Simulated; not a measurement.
**Simulated STM of W(110)-(2x1) missing row**

Aim: Tersoff-Hamann images and vacuum spectra of W(110)-(2x1) missing row.

Calculated with an electronic-structure code; plane-wave DFT, PBE, built-in PAW, in the first sound run; inputs show where later runs differ.

Most raw output is cut from this account.

### 1. The structure

The cell holds 7 atoms: 7 W. Its edges and angles: a = 5.473 Å, b = 2.737 Å, c = 23.703 Å, α = 90.0°, β = 90.0°, γ = 70.5°. Vacuum lies along c.

### 2. Relaxation

The structure is relaxed first, because levels and dipoles at a surface follow the positions of the outer atoms.

File input.yaml:

```yaml
crystal:
  lattice:
    - [5.4732805519, 0.0, 0.0]
    - [0.9122134253, 2.5801291957, 0.0]
    - [0.0, 0.0, 23.7033722856]
  atoms:
    - { symbol: W, position: [0.0, 0.0, 0.3585987638] }
    - { symbol: W, position: [0.5, 0.0, 0.3585987638] }
    - { symbol: W, position: [0.25, 0.5, 0.4528662546] }
    - { symbol: W, position: [0.75, 0.5, 0.4528662546] }
    - { symbol: W, position: [0.0, 0.0, 0.5471337454] }
    - { symbol: W, position: [0.5, 0.0, 0.5471337454] }
    - { symbol: W, position: [0.25, 0.5, 0.6414012362] }
kpoints:
  mp_grid: { grid: [6, 11, 1] }
hamiltonian:
  xc: pbe
scf:
  occupations: { method: fermi_dirac, width: 0.1 }
  convergence: { dr2_threshold: 1.0e-08 }
efield:
  axis: 3
  dipole_correction: true
  ramp_position: 0.97
  ramp_width: 0.06
relax:
  f_tol: 0.015
  max_steps: 90
  constraints: [{ sites: [0, 1, 2, 3] }]
output:
  write_potential: true
  write_density: true
  volumetric_format: npy
```

Command:

```bash
$ dft run input.yaml --threads 4 --pin off --max-ram 6144MiB --backend cpu --events-out ev --progress --plain --runs-dir out
```

It took 86 s on 4 threads of Arm Neoverse V1, shared host; peak memory 0.95 GiB; 5.7 min of CPU time.

The steps of the relaxation:

| step | energy less that of the first step (eV) | largest force component (eV/Å) |
| --- | --- | --- |
| 1 | 0.0000 | 2.8719 |
| 2 | -0.4116 | 0.5372 |
| 3 | -0.4328 | 0.1542 |
| 4 | -0.4385 | 0.0177 |
| 5 | -0.4386 | 0.0018 |

The run keeps the 2 symmetry operations that it works with, so distortions that break them were not tested.

The atoms that moved most (Å):

| atom | dx | dy | dz | length |
| --- | --- | --- | --- | --- |
| W7 | 0.000 | 0.000 | -0.215 | 0.215 |
| W5 | -0.019 | -0.005 | 0.049 | 0.053 |
| W6 | 0.019 | 0.005 | 0.049 | 0.053 |

Final coordinates:

```cif
data_structure
_symmetry_space_group_name_H-M 'P 1'
_symmetry_Int_Tables_number 1
_cell_length_a 5.4733
_cell_length_b 2.7366
_cell_length_c 23.7034
_cell_angle_alpha 90.000
_cell_angle_beta 90.000
_cell_angle_gamma 70.529
_cell_volume 334.73
loop_
_atom_site_label
_atom_site_type_symbol
_atom_site_fract_x
_atom_site_fract_y
_atom_site_fract_z
_atom_site_occupancy
W1 W 0.00000 0.00000 0.35860 1
W2 W 0.50000 0.00000 0.35860 1
W3 W 0.25000 0.50000 0.45287 1
W4 W 0.75000 0.50000 0.45287 1
W5 W 0.99682 0.99819 0.54921 1
W6 W 0.50318 0.00181 0.54921 1
W7 W 0.25000 0.50000 0.63234 1
```

Numbers from this step:

- energy at zero smearing: -72686.8957 eV
- work function, upper face: 3.766 eV
- work function, lower face: 4.890 eV
- dipole along the normal: 0.08770 e·Å
- step between the vacuum levels: -1.124 eV

The relaxation took 5 steps and lowered the energy by 0.44 eV; the largest force on the free atoms ends at 0.0018 eV/Å.

The work function of the upper face is 3.77 eV.

### 3. Images and spectra

This step: plane-wave DFT, PBE, built-in PAW; Tersoff-Hamann images.

In the Tersoff-Hamann model the current follows the density of the states between the Fermi level and the bias, at the tip's place. That density is a faint tail, so the mesh is dense, empty bands are added and converged tightly, and narrow windows give the spectrum.

File input.yaml:

```yaml
crystal:
  lattice:
    - [5.4732805519, 0.0, 0.0]
    - [0.9122134253, 2.5801291957, 0.0]
    - [0.0, 0.0, 23.7033722856]
  atoms:
    - { symbol: W, position: [0.0, 0.0, 0.3585987638] }
    - { symbol: W, position: [0.5, 0.0, 0.3585987638] }
    - { symbol: W, position: [0.25, 0.5, 0.4528662546] }
    - { symbol: W, position: [0.75, 0.5, 0.4528662546] }
    - { symbol: W, position: [-0.0031778181, -0.001810738, 0.549211062] }
    - { symbol: W, position: [0.5031778181, 0.001810738, 0.549211062] }
    - { symbol: W, position: [0.25, 0.5, 0.6323414769] }
kpoints:
  mp_grid: { grid: [12, 24, 1] }
hamiltonian:
  xc: pbe
scf:
  occupations: { method: fermi_dirac, width: 0.05 }
  convergence: { dr2_threshold: 1.0e-09 }
  n_extra_bands: 17
efield:
  axis: 3
  dipole_correction: true
  ramp_position: 0.97
  ramp_width: 0.06
output:
  band_densities:
    - { e_range: [-0.2, 0] }
    - { e_range: [-0.7, 0] }
    - { e_range: [-1.5, 0] }
    - { e_range: [0, 0.2] }
    - { e_range: [0, 0.7] }
    - { e_range: [0, 1.5] }
    - { e_range: [-2.0, -1.8] }
    - { e_range: [-1.8, -1.6] }
    - { e_range: [-1.6, -1.4] }
    - { e_range: [-1.4, -1.2] }
    - { e_range: [-1.2, -1.0] }
    - { e_range: [-1.0, -0.8] }
    - { e_range: [-0.8, -0.6] }
    - { e_range: [-0.6, -0.4] }
    - { e_range: [-0.4, -0.2] }
    - { e_range: [0.2, 0.4] }
    - { e_range: [0.4, 0.6] }
    - { e_range: [0.6, 0.8] }
    - { e_range: [0.8, 1.0] }
    - { e_range: [1.0, 1.2] }
    - { e_range: [1.2, 1.4] }
    - { e_range: [1.4, 1.6] }
    - { e_range: [1.6, 1.8] }
    - { e_range: [1.8, 2.0] }
  band_residual_tolerance: 0.0001
  dos: { projected: true, e_range: [-5, 4] }
  write_potential: true
  write_density: true
  volumetric_format: npy
```

Wall time 2.3 min (4 threads); peak memory 3.1 GiB.

Numbers from this step:

- energy at zero smearing: -72686.8811 eV
- work function, upper face: 3.772 eV
- work function, lower face: 4.884 eV
- dipole along the normal: 0.08682 e·Å
- decay constant at -0.2 V: 1.063 Å⁻¹
- decay constant at -0.7 V: 1.082 Å⁻¹
- decay constant at -1.5 V: 1.106 Å⁻¹
- decay constant at +0.2 V: 1.057 Å⁻¹
- decay constant at +0.7 V: 0.9583 Å⁻¹
- decay constant at +1.5 V: 0.8917 Å⁻¹
- step between the vacuum levels: -1.112 eV

Tip height over the top atom over a1 and a2. Constant current at the density 2.083e-05 e/Å^3, sample bias +0.2 V.

Ten even steps from '0' (3.63 Å) to '9' (4.20 Å):
```
67899999876431000134
67899999876431000134
67899999876531000134
67899999876531000134
67899999876531000134
67899999876531000134
67899999876431000134
67889999876431000134
67889999876431000134
67889998876431000134
67899998876431000134
67899998876431000134
67899999876431000134
67899999876431000135
67899999876431000135
67899999876431000135
67899999876431000135
67899999876431000134
67899999876431000134
67899999876431000134
```
Columns: a1 from 0 to 0.95; rows upwards: a2 from 0 to 0.95.

Tip height over the top atom over a1 and a2. Constant current at the density 2.166e-04 e/Å^3, sample bias +0.7 V.

Values in Å, 12 rows by 16 columns, each cell a mean:
```
4.00 4.09 4.16 4.20 4.22 4.20 4.15 4.08 3.97 3.85 3.73 3.62 3.58 3.64 3.74 3.87
4.00 4.09 4.16 4.20 4.21 4.20 4.15 4.08 3.97 3.85 3.73 3.62 3.58 3.64 3.74 3.87
4.00 4.09 4.16 4.20 4.21 4.20 4.15 4.08 3.97 3.85 3.73 3.63 3.58 3.64 3.74 3.87
4.00 4.09 4.15 4.19 4.21 4.19 4.15 4.08 3.97 3.85 3.73 3.63 3.59 3.64 3.74 3.87
4.00 4.09 4.15 4.19 4.21 4.19 4.15 4.08 3.97 3.85 3.73 3.63 3.59 3.64 3.75 3.87
4.00 4.09 4.15 4.19 4.21 4.19 4.15 4.08 3.97 3.85 3.73 3.63 3.59 3.64 3.75 3.87
4.00 4.09 4.16 4.19 4.21 4.19 4.14 4.08 3.96 3.85 3.73 3.63 3.59 3.64 3.75 3.87
4.01 4.09 4.16 4.20 4.21 4.19 4.14 4.07 3.96 3.85 3.72 3.62 3.59 3.64 3.75 3.87
4.01 4.10 4.16 4.20 4.21 4.19 4.15 4.08 3.96 3.84 3.72 3.62 3.59 3.64 3.75 3.88
4.01 4.10 4.16 4.20 4.21 4.19 4.15 4.08 3.96 3.85 3.72 3.62 3.58 3.64 3.75 3.88
4.01 4.10 4.16 4.20 4.21 4.20 4.15 4.08 3.97 3.85 3.72 3.62 3.58 3.64 3.75 3.87
4.01 4.10 4.16 4.20 4.22 4.20 4.15 4.08 3.97 3.85 3.72 3.62 3.58 3.64 3.75 3.87
```
Columns: a1 from 0 to 0.95; rows upwards: a2 from 0 to 0.95.

Tip height over the top atom over a1 and a2. Constant current at the density 2.708e-05 e/Å^3, sample bias -0.2 V.

Ten even steps from '0' (3.55 Å) to '9' (4.22 Å):
```
67899999876531000135
67899999876531000134
67899999876531000134
67899999876531000134
67899999876531000134
67899999876531000134
67899999876531000134
67899999876531000134
67899999876531000134
67899999876431000134
67899999876431000135
67899999876431000135
67899999876431000135
67899999876431000135
67899999876431000135
67899999876431000135
67899999876431000135
67899999876431000135
67899999876531000135
67899999876531000135
```
Columns: a1 from 0 to 0.95; rows upwards: a2 from 0 to 0.95.

Tip height over the top atom over a1 and a2. Constant current at the density 7.254e-05 e/Å^3, sample bias -1.5 V.

Ten even steps from '_' (3.58 Å) to '@' (4.21 Å):
```
**##%%@@@@@@@@@@%%##**++--..______..--++
**##%%@@@@@@@@@@%%##**++--..______..--++
**##%%@@@@@@@@@@%%##**++--..______..--==
**##%%@@@@@@@@@@%%##**++--..______..--==
**##%%@@@@@@@@@@%%##**++--..______..--==
**##%%@@@@@@@@@@%%##**++--..______..--==
**##%%@@@@@@@@@@%%##**++--..______..--==
**##%%@@@@@@@@@@%%##**++--..______..--==
**##%%@@@@@@@@@@%%##**++--..______..--==
**##%%@@@@@@@@@@%%##**==--..______..--==
**##%%@@@@@@@@@@%%##**==--..______..--++
**##%%@@@@@@@@@@%%##**==--..______..--++
**##%%@@@@@@@@@@%%##**==--..______..--++
**##%%@@@@@@@@@@%%##**==--..______..--++
**##%%@@@@@@@@@@%%##**==--..______..--++
**##%%@@@@@@@@@@%%##**==--..______..--++
**##%%@@@@@@@@@@%%##**==--..______..--++
**##%%@@@@@@@@@@%%##**++--..______..--++
**##%%@@@@@@@@@@%%##**++--..______..--++
**##%%@@@@@@@@@@%%##**++--..______..--++
```
Columns: a1 from 0 to 0.95; rows upwards: a2 from 0 to 0.95.

Density over a1 and a2. Constant height 4 Å over the top atom, sample bias +0.7 V.

Values in units of 1e-4 e/Å³, 12 rows by 16 columns, each cell a mean:
```
2.2 2.6 3.0 3.3 3.4 3.2 3.0 2.6 2.1 1.7 1.4 1.2 1.1 1.2 1.4 1.7
2.2 2.6 3.0 3.3 3.4 3.2 3.0 2.6 2.1 1.7 1.4 1.2 1.1 1.2 1.4 1.7
2.2 2.6 3.0 3.2 3.3 3.2 2.9 2.6 2.1 1.7 1.4 1.2 1.1 1.2 1.4 1.7
2.2 2.6 2.9 3.2 3.3 3.2 2.9 2.6 2.1 1.7 1.4 1.2 1.1 1.2 1.4 1.7
2.2 2.6 2.9 3.2 3.3 3.2 2.9 2.5 2.0 1.7 1.4 1.2 1.1 1.2 1.4 1.7
2.2 2.6 2.9 3.2 3.3 3.2 2.9 2.5 2.0 1.7 1.4 1.2 1.1 1.2 1.4 1.7
2.2 2.6 3.0 3.2 3.3 3.2 2.9 2.5 2.0 1.7 1.4 1.2 1.1 1.2 1.4 1.7
2.2 2.6 3.0 3.2 3.3 3.2 2.9 2.5 2.0 1.6 1.4 1.2 1.1 1.2 1.4 1.7
2.2 2.6 3.0 3.2 3.3 3.2 2.9 2.5 2.0 1.6 1.4 1.2 1.1 1.2 1.4 1.7
2.2 2.6 3.0 3.3 3.3 3.2 2.9 2.5 2.0 1.6 1.4 1.2 1.1 1.2 1.4 1.7
2.2 2.6 3.0 3.3 3.4 3.2 2.9 2.5 2.0 1.7 1.4 1.2 1.1 1.2 1.4 1.7
2.2 2.6 3.0 3.3 3.4 3.2 2.9 2.6 2.0 1.7 1.4 1.2 1.1 1.2 1.4 1.7
```
Columns: a1 from 0 to 0.95; rows upwards: a2 from 0 to 0.95.

Local density of states 4 A over the top atom against energy, zero at the Fermi level; values in e/(Å³ eV):

| energy (eV) | mean over the cell | over W (atom 7) |
| --- | --- | --- |
| -1.90 | 1.5e-5 | 2.3e-5 |
| -1.70 | 2.8e-5 | 4.0e-5 |
| -1.50 | 2.5e-5 | 3.5e-5 |
| -1.30 | 3.2e-5 | 5.1e-5 |
| -1.10 | 3.2e-5 | 5.6e-5 |
| -0.90 | 1.8e-5 | 2.7e-5 |
| -0.70 | 2.3e-5 | 3.5e-5 |
| -0.50 | 5.7e-5 | 8.6e-5 |
| -0.30 | 5.6e-5 | 8.4e-5 |
| -0.10 | 1.4e-4 | 2.1e-4 |
| 0.10 | 1.0e-4 | 1.5e-4 |
| 0.30 | 2.4e-4 | 3.7e-4 |
| 0.50 | 4.7e-4 | 7.3e-4 |
| 0.70 | 4.5e-4 | 6.7e-4 |
| 0.90 | 3.0e-4 | 4.3e-4 |
| 1.10 | 3.8e-4 | 5.0e-4 |
| 1.30 | 3.2e-4 | 4.6e-4 |
| 1.50 | 5.7e-4 | 8.0e-4 |
| 1.70 | 4.5e-4 | 6.5e-4 |
| 1.90 | 4.3e-4 | 6.2e-4 |

States from -0.2 to 0 eV. Planar mean of the window's density against height over the top atom:

| height over the top atom (Å) | planar mean of the window's density (e/Å³) |
| --- | --- |
| 1.50 | 0.00368 |
| 1.75 | 0.00244 |
| 2.00 | 0.00156 |
| 2.25 | 9.8e-4 |
| 2.50 | 6.0e-4 |
| 2.75 | 3.6e-4 |
| 3.00 | 2.2e-4 |
| 3.25 | 1.3e-4 |
| 3.50 | 7.8e-5 |
| 3.75 | 4.6e-5 |
| 4.00 | 2.7e-5 |
| 4.25 | 1.6e-5 |
| 4.50 | 9.3e-6 |
| 4.75 | 5.4e-6 |
| 5.00 | 3.1e-6 |
| 5.25 | 1.8e-6 |
| 5.50 | 1.1e-6 |
| 5.75 | 6.1e-7 |
| 6.00 | 3.5e-7 |
| 6.25 | 2.0e-7 |
| 6.50 | 1.2e-7 |
| 6.75 | 6.8e-8 |
| 7.00 | 3.9e-8 |

Projected DOS per atom over height of the atomic layer and energy from the Fermi level. Layers: W2 W2 W2 W from below.

Ten even steps from '_' (0.38 states/eV) to '@' (2.03 states/eV), each cell a mean:
```
++++****
##**++**
++++==##
====--==
--::::--
--::::==
==....**
--....**
--..__++
--____**
--____==
**::--@@
%%::++@@
++--**%%
==--++==
======--
**@@@@==
::==++::
____..__
..::....
--++--..
..==::__
```
Columns: height of the atomic layer (Å) from 8.5 to 15.0 (not evenly spaced); rows upwards: energy from the Fermi level (eV) from -4.97 to 2.87.

Band density in the ca plane at fractional y = 0.000, with atoms of W within 0.2 Å of it.

Ten steps, logarithmic in the rise over the least value, from '0' (0.00 × 1e-2 Å⁻³) to '9' (2.78 × 1e-2 Å⁻³), each cell a mean:
```
00001234678999975345567898987655544321100000
00001234678899865556666898887654433211000000
00001234567877655666655677776543322111000000
00001234567776555677655667776443222110000000
00001234567877655666655677776543322111000000
00001234678899865555666898887654433211000000
00001234678999975345567888987665544321100000
00001234678989975445567988887666665432100000
00001234678999875555567999977677876543210000
00001234678888765666556777776678987653210000
00001235678876555666544455666679998653210000
00001235678876555666544555666679998653210000
00001234678888765566556777876678987653210000
00001234678999975555567999977677876543210000
00001234678989975445567988887666665432100000
```
Columns run along c (16.0 Å, from fractional 0.17 to 0.84 of the cell), rows up along a (5.5 Å). Atoms in or near the plane, at fractional coordinates: W at (0.36, 0.00), W at (0.36, 0.50), W at (0.55, 0.00), W at (0.55, 0.50).

Band density in the ca plane at fractional y = 0.000, with atoms of W within 0.2 Å of it.

Values in units of 1e-2 Å⁻³, 8 rows by 16 columns, each cell a mean:
```
0.0 0.1 0.5 2.9 8.4 4.2 0.6 1.1 3.6 5.0 2.7 0.9 0.3 0.1 0.0 0.0
0.0 0.1 0.6 3.1 5.1 1.6 1.5 1.2 1.9 3.0 1.6 0.4 0.1 0.0 0.0 0.0
0.0 0.1 0.6 3.1 6.1 2.1 1.3 1.1 2.5 3.5 1.8 0.5 0.2 0.0 0.0 0.0
0.0 0.1 0.5 2.6 7.8 4.3 0.5 1.1 3.9 5.0 2.9 1.2 0.5 0.1 0.0 0.0
0.0 0.1 0.5 3.0 8.5 4.1 0.9 1.3 4.8 4.5 2.2 2.9 1.7 0.3 0.0 0.0
0.0 0.1 0.6 3.5 5.1 1.6 1.8 1.4 1.2 1.6 1.7 6.4 3.4 0.5 0.0 0.0
0.0 0.1 0.6 3.5 6.2 2.1 1.6 1.4 1.9 2.5 1.8 5.4 3.0 0.4 0.0 0.0
0.0 0.1 0.5 2.7 7.8 4.3 0.7 1.3 5.1 4.6 2.4 2.3 1.3 0.2 0.0 0.0
```
Columns run along c (16.0 Å, from fractional 0.17 to 0.84 of the cell), rows up along a (5.5 Å). Atoms in or near the plane, at fractional coordinates: W at (0.36, 0.00), W at (0.36, 0.50), W at (0.55, 0.00), W at (0.55, 0.50).

Band density in the ca plane at fractional y = 0.000, with atoms of W within 0.2 Å of it.

Ten steps, logarithmic in the rise over the least value, from '0' (0.00 Å⁻³) to '9' (0.27 Å⁻³), each cell a mean:
```
00000123568999975444556888887655432210000000
00000124568999865445545788876544322100000000
00000124568887655556545678876543211000000000
00000124567887655566545678776533211000000000
00000124568888655556545678876543211000000000
00000124568999865445545788876554322100000000
00000123568999975444556888887655432210000000
00000123568999875444557888877665544321000000
00000123568999975455557899877666665321000000
00000124568898765566555678766677765431100000
00000124568887655566654555545678876432100000
00000124568887655566655555545678876432100000
00000124568898765566556788766677765431100000
00000123568999975455557899877666654321000000
00000123568989875444557888877665544321000000
```
Columns run along c (16.0 Å, from fractional 0.17 to 0.84 of the cell), rows up along a (5.5 Å). Atoms in or near the plane, at fractional coordinates: W at (0.36, 0.00), W at (0.36, 0.50), W at (0.55, 0.00), W at (0.55, 0.50).

By hand: a state at energy E under a flat barrier decays with κ = 0.512 √(barrier in eV) Å⁻¹. For the window at +0.2 V the mean barrier is 3.77 − (+0.10) = 3.67 eV, so κ = 0.98 Å⁻¹ for states at the zone centre; the fit gives 1.06 Å⁻¹. It is larger, as for states with momentum along the surface, which decay faster.

Over the biases and setpoints the corrugation runs from 0.57 to 0.67 Å.

(Continued in part 2 of 2.)

[Logs are printed without paths, hosts, clocks, repeated set-up lines and the standing remarks that a program may print on its own settings, such as how far it seeks lower states.]

[Hosts, paths, dates, database ids (printed as entryN), source tags and the programs' standing remarks are cut or masked in the printed files.]
